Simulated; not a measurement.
Entries from a set of simulations; values are calculated unless marked as measured.

```json
{"subject": "LiCo2S2, from a guessed structure to a relaxed one", "lattice_ang": [[-1.8345, 1.8345, 5.4948], [1.8345, -1.8345, 5.4948], [1.8345, 1.8345, -5.4948]], "atoms": [["Co", 0.75, 0.25, 0.5], ["Co", 0.25, 0.75, 0.5], ["S", 0.3609, 0.3609, 1.0], ["S", 0.6391, 0.6391, 1.0], ["Li", 0.0, 0.0, 1.0]], "method": "DFT, PBE, plane-wave PAW, files of the set soft_1, scalar-relativistic, ferromagnetic start, cell and ions relaxed at zero pressure; PAW set soft_1", "program": "unnamed code", "settings": "cutoff 420 eV, 11×11×11 k-mesh, Fermi-Dirac occupations, smearing width 0.05 eV, collinear spin, PAW set soft 1, starting moments 2 2 0 0 0 μB", "cost": "1 run, 1.7 min in all on 4 threads of Arm Neoverse V1, shared host (the runs of this entry)", "notes": "The run is spin-polarised, with a total moment of -1.66 μB a cell (absolute 1.73). The program’s warnings: seeded moment not kept.", "results": {"space_group_relaxed": "I4/mmm", "conventional_cell": "a = 3.669, b = 3.669, c = 10.990 Å; α = 90.0°, β = 90.0°, γ = 90.0°", "volume_per_atom": "14.79 Å³ (guess 14.14)", "total_moment": "1.66 μB in the cell of 5 atoms"}}
```

[Logs are printed without paths, hosts, clocks, repeated set-up lines and the standing remarks that a program may print on its own settings, such as how far it seeks lower states.]

[Hosts, paths, dates, database ids (printed as entryN), source tags and the programs' standing remarks are cut or masked in the printed files.]
